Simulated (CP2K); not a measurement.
# NEXAFS of 2-acetylthiophene from linear-response TDDFT

Where do the core excitations of 2-acetylthiophene lie (S L₂,₃ edge), and which settings decide that?

Main program and level: CP2K 2026.2; linear-response TDDFT with core-valence separation, all-electron GAPW.

Report form: the programs' logs are mostly left out.

## Step 1: The starting structure

Bond lengths: C1–C2 1.511 Å, C2–O3 1.232 Å, C2–C4 1.459 Å, C4–C5 1.384 Å, C5–C6 1.427 Å, C6–C7 1.376 Å, C4–S8 1.717 Å, C7–S8 1.708 Å, C1–H9 1.094 Å, C1–H10 1.093 Å, C1–H11 1.093 Å, C5–H12 1.083 Å, C6–H13 1.083 Å, C7–H14 1.082 Å. Angles: C1–C2–O3 119.2°, C1–C2–C4 116.6°, O3–C2–C4 124.2°, C2–C1–H9 109.5°, C2–C1–H10 110.1°, C2–C1–H11 110.1°, H9–C1–H10 108.3°, H9–C1–H11 108.3°, H10–C1–H11 110.4°, C2–C4–C5 129.7°, C2–C4–S8 119.3°, C5–C4–S8 111.0°, C4–C5–C6 112.6°, C4–C5–H12 124.0°.

## Step 2: Relaxing the start structure

The start structure is a rough guess, built from the bonding pattern.

File run.inp:

```
&GLOBAL
  PROJECT mol
  RUN_TYPE GEO_OPT
  PRINT_LEVEL LOW
  PREFERRED_DIAG_LIBRARY SCALAPACK
&END GLOBAL
&MOTION
  &GEO_OPT
    OPTIMIZER BFGS
    MAX_ITER 60
    MAX_FORCE 6.0E-4
    MAX_DR 6.0E-3
    RMS_DR 3.0E-3
  &END GEO_OPT
&END MOTION
&FORCE_EVAL
  &DFT
    BASIS_SET_FILE_NAME BASIS_MOLOPT_UZH
    POTENTIAL_FILE_NAME POTENTIAL_UZH
    CHARGE 0
    &MGRID
      CUTOFF 320
      REL_CUTOFF 40
    &END MGRID
    &SCF
      EPS_SCF 1.0E-6
      MAX_SCF 60
    &END SCF
    &XC
      &XC_FUNCTIONAL PBE
      &END XC_FUNCTIONAL
    &END XC
  &END DFT
  &SUBSYS
    &CELL
      ABC 14 14 14
      PERIODIC XYZ
    &END CELL
    &TOPOLOGY
      &CENTER_COORDINATES
      &END CENTER_COORDINATES
    &END TOPOLOGY
    &COORD
      C    -2.293900   -0.235500   -0.397500
      C    -1.320900   -0.467100    0.735600
      O    -1.741300   -0.903900    1.808400
      C     0.078600   -0.149000    0.470500
      C     0.670400    0.342500   -0.680100
      C     2.078500    0.522300   -0.538800
      C     2.519500    0.163400    0.713900
      S     1.243800   -0.385400    1.708600
      H    -3.302700   -0.510200   -0.074400
      H    -2.027000   -0.857900   -1.255900
      H    -2.299300    0.821000   -0.678900
      H     0.129700    0.568000   -1.591500
      H     2.733900    0.895900   -1.316500
      H     3.530700    0.195900    1.096500
    &END COORD
    &KIND C
      BASIS_SET TZV2P-MOLOPT-PBE-GTH-q4
      POTENTIAL GTH-PBE-q4
    &END KIND
    &KIND O
      BASIS_SET TZV2P-MOLOPT-PBE-GTH-q6
      POTENTIAL GTH-PBE-q6
    &END KIND
    &KIND S
      BASIS_SET TZV2P-MOLOPT-PBE-GTH-q6
      POTENTIAL GTH-PBE-q6
    &END KIND
    &KIND H
      BASIS_SET TZV2P-MOLOPT-PBE-GTH-q1
      POTENTIAL GTH-PBE-q1
    &END KIND
  &END SUBSYS
&END FORCE_EVAL
```

Run with:

```console
$ OMP_NUM_THREADS=2 cp2k.psmp -i run.inp -o run.out
```

It took 10 min on 2 threads of Arm Neoverse V1, shared host; peak memory 1.6 GiB.

The optimisation converged. Bond lengths (Å): C1–C2 1.517, C2–O3 1.236, C2–C4 1.470, C4–C5 1.389, C4–S8 1.734, C5–C6 1.415, C6–C7 1.382, C7–S8 1.710, C–H 1.087 to 1.100.

## Step 3: S L₂,₃ edge, PBEh(45%), aug-cc-pVDZ

One atom of each bonding pattern is excited: S8 (bonded to 2 C).

File run.inp:

```
&GLOBAL
  PROJECT mol
  RUN_TYPE ENERGY
  PRINT_LEVEL LOW
  PREFERRED_DIAG_LIBRARY SCALAPACK
&END GLOBAL
&FORCE_EVAL
  &DFT
    BASIS_SET_FILE_NAME EMSL_BASIS_SETS
    POTENTIAL_FILE_NAME POTENTIAL
    AUTO_BASIS RI_XAS MEDIUM
    CHARGE 0
    &MGRID
      CUTOFF 300
      REL_CUTOFF 50
      NGRIDS 5
    &END MGRID
    &QS
      METHOD GAPW
    &END QS
    &POISSON
      PERIODIC NONE
      PSOLVER WAVELET
    &END POISSON
    &SCF
      SCF_GUESS ATOMIC
      EPS_SCF 1.0E-07
      MAX_SCF 60
    &END SCF
    &RELATIVISTIC
      METHOD ZORA
      ZORA_TYPE MP
      TRANSFORMATION ATOM
    &END RELATIVISTIC
    &XC
      &XC_FUNCTIONAL
        &HYB_GGA_XC_PBEH
          _BETA 0.45
        &END HYB_GGA_XC_PBEH
      &END XC_FUNCTIONAL
      &HF
        FRACTION 0.45
        &MEMORY
          MAX_MEMORY 4800
        &END MEMORY
      &END HF
    &END XC
    &XAS_TDP
      &DONOR_STATES
        DEFINE_EXCITED BY_INDEX
        ATOM_LIST 8
        STATE_TYPES 2p
        N_SEARCH 12
        LOCALIZE
      &END DONOR_STATES
      TAMM_DANCOFF T
      N_EXCITED 16
      EXCITATIONS RCS_SINGLET
      EXCITATIONS RCS_TRIPLET
      SOC
      GRID S 150 200
      &KERNEL
        RI_REGION 3
        &XC_FUNCTIONAL
          &HYB_GGA_XC_PBEH
            _BETA 0.45
          &END HYB_GGA_XC_PBEH
        &END XC_FUNCTIONAL
        &EXACT_EXCHANGE
          FRACTION 0.45
        &END EXACT_EXCHANGE
      &END KERNEL
    &END XAS_TDP
    &LOCALIZE
    &END LOCALIZE
  &END DFT
  &SUBSYS
    &CELL
      ABC 15 15 15
      PERIODIC NONE
    &END CELL
    &TOPOLOGY
      &CENTER_COORDINATES
      &END CENTER_COORDINATES
    &END TOPOLOGY
    &COORD
      C    -2.324162   -0.250668   -0.399240
      C    -1.329740   -0.454067    0.728580
      O    -1.685132   -0.870333    1.837079
      C     0.080679   -0.138549    0.460927
      C     0.690993    0.347055   -0.688350
      C     2.086891    0.521068   -0.537345
      C     2.519186    0.164351    0.726391
      S     1.241511   -0.377029    1.726278
      H    -3.321089   -0.536241   -0.049779
      H    -2.052900   -0.858878   -1.273862
      H    -2.336076    0.800221   -0.722341
      H     0.145624    0.568676   -1.603357
      H     2.749935    0.888726   -1.317488
      H     3.534280    0.195667    1.112508
    &END COORD
    &KIND C
      BASIS_SET aug-cc-pVDZ
      POTENTIAL ALL
    &END KIND
    &KIND O
      BASIS_SET aug-cc-pVDZ
      POTENTIAL ALL
    &END KIND
    &KIND S
      BASIS_SET aug-cc-pVDZ
      POTENTIAL ALL
    &END KIND
    &KIND H
      BASIS_SET aug-cc-pVDZ
      POTENTIAL ALL
    &END KIND
  &END SUBSYS
&END FORCE_EVAL
```

Wall time 2.9 min (2 threads); peak memory 3.4 GiB; 5.2 min of CPU time.

242 basis functions. The leading line of an atom is its first one with 35 % of the strongest within 2.5 eV of its lowest line over the strength cut. The first lines with a strength over 0.0003, states within 0.01 eV together:

```csv
atom,energy (eV),states,"strength, one atom"
S8 (bonded to 2 C),164.68,2,0.0020
,165.03,1,0.0018
,165.76,2,0.0017
,166.08,1,0.0036
,166.65,1,0.0008
,166.80,1,0.0014
,166.81,2,0.0078
```

Broadened with Gaussians of full width 0.5 eV, alike atoms added (oscillator strength per eV; rows of zeros left out):

```csv
E (eV),sum
163.50,0.001
163.75,0.001
164.25,0.001
164.50,0.004
164.75,0.006
165.00,0.005
165.25,0.002
165.50,0.002
165.75,0.005
166.00,0.008
166.25,0.006
166.50,0.009
166.75,0.023
167.00,0.018
167.25,0.005
167.50,0.006
167.75,0.018
168.00,0.021
168.25,0.010
168.50,0.005
168.75,0.005
169.00,0.005
169.25,0.004
169.50,0.002
169.75,0.002
170.00,0.002
170.25,0.001
170.50,0.001
```

## Step 4: GW2X correction, S L₂,₃ edge

Changed: GW2X switched on. The orbitals of the earlier run with this functional and basis are copied in, so most of the SCF is skipped.

Changes to run.inp since step 3:

```diff
@@ -25,3 +25,3 @@
     &SCF
-      SCF_GUESS ATOMIC
+      SCF_GUESS RESTART
       EPS_SCF 1.0E-07
@@ -72,2 +72,4 @@
       &END KERNEL
+      &GW2X
+      &END GW2X
     &END XAS_TDP
```

Wall time 64 s (2 threads); peak memory 3.6 GiB; 1.9 min of CPU time.

The closing ENERGY line (-704.827 Ha) differs from the SCF total energy (-706.984 Ha); it is printed after the GW2X step and isn't used here.

The lowest line over the strength cut lies at 167.57 eV, against 164.68 eV (PBEh(45%), aug-cc-pVDZ).

Core ionisation energies at this level: S8 171.34/171.42/172.47 eV; the 2p½ level lies 1.09 eV above the 2p3/2 pair.

## Step 5: Another functional, S L₂,₃ edge

Changed: functional from PBEh(45%) to PBEh(60%).

Changes to run.inp since step 3:

```diff
@@ -37,3 +37,3 @@
         &HYB_GGA_XC_PBEH
-          _BETA 0.45
+          _BETA 0.60
         &END HYB_GGA_XC_PBEH
@@ -41,3 +41,3 @@
       &HF
-        FRACTION 0.45
+        FRACTION 0.6
         &MEMORY
@@ -65,3 +65,3 @@
           &HYB_GGA_XC_PBEH
-            _BETA 0.45
+            _BETA 0.60
           &END HYB_GGA_XC_PBEH
@@ -69,3 +69,3 @@
         &EXACT_EXCHANGE
-          FRACTION 0.45
+          FRACTION 0.6
         &END EXACT_EXCHANGE
```

Run time: 2.8 min. Hardware: 2 threads; peak memory 3.4 GiB.

The lowest line over the strength cut lies at 167.40 eV, against 164.68 eV (PBEh(45%), aug-cc-pVDZ).

## Step 6: Another basis, S L₂,₃ edge

Changed: basis from aug-cc-pVDZ to pc-2.

Changes to run.inp since step 3:

```diff
@@ -102,3 +102,3 @@
     &KIND C
-      BASIS_SET aug-cc-pVDZ
+      BASIS_SET pc-2
       POTENTIAL ALL
@@ -106,3 +106,3 @@
     &KIND O
-      BASIS_SET aug-cc-pVDZ
+      BASIS_SET pc-2
       POTENTIAL ALL
@@ -110,3 +110,3 @@
     &KIND S
-      BASIS_SET aug-cc-pVDZ
+      BASIS_SET pc-2
       POTENTIAL ALL
@@ -114,3 +114,3 @@
     &KIND H
-      BASIS_SET aug-cc-pVDZ
+      BASIS_SET pc-2
       POTENTIAL ALL
```

Elapsed: 4.1 min, on 2 threads; peak memory 5.7 GiB.

The lowest line over the strength cut lies at 163.08 eV, against 164.68 eV (PBEh(45%), aug-cc-pVDZ).

```csv
atom,energy (eV),states,"strength, one atom"
S8 (bonded to 2 C),163.08,2,0.0006
,163.82,1,0.0053
,164.07,1,0.0032
,164.19,2,0.0004
```

## Step 7: The S L₂,₃ edge level by level

```csv
level,exact exchange (%),S8 (eV)
PBEh(45%),45,164.8
PBEh(60%),60,167.5
PBEh(45%) + GW2X,45,167.7
```

First maxima of the broadened partial spectra.

## Step 8: Summary of results

- S L₂,₃ edge, leading lines, PBEh(45%) + GW2X: S8 168.95 eV

**Reading.** Lines are vertical, at one geometry, with no vibrational structure. GW2X ionisation energies and lines can be off by 1 to 2 eV either way, and a good line position may hide errors that cancel. Rydberg lines, and the discretised continuum above threshold, depend on the basis and the box.

[Logs are printed without paths, hosts, clocks, repeated set-up lines and the standing remarks that a program may print on its own settings, such as how far it seeks lower states.]

[Hosts, paths, dates, database ids (printed as entryN), source tags and the programs' standing remarks are cut or masked in the printed files.]
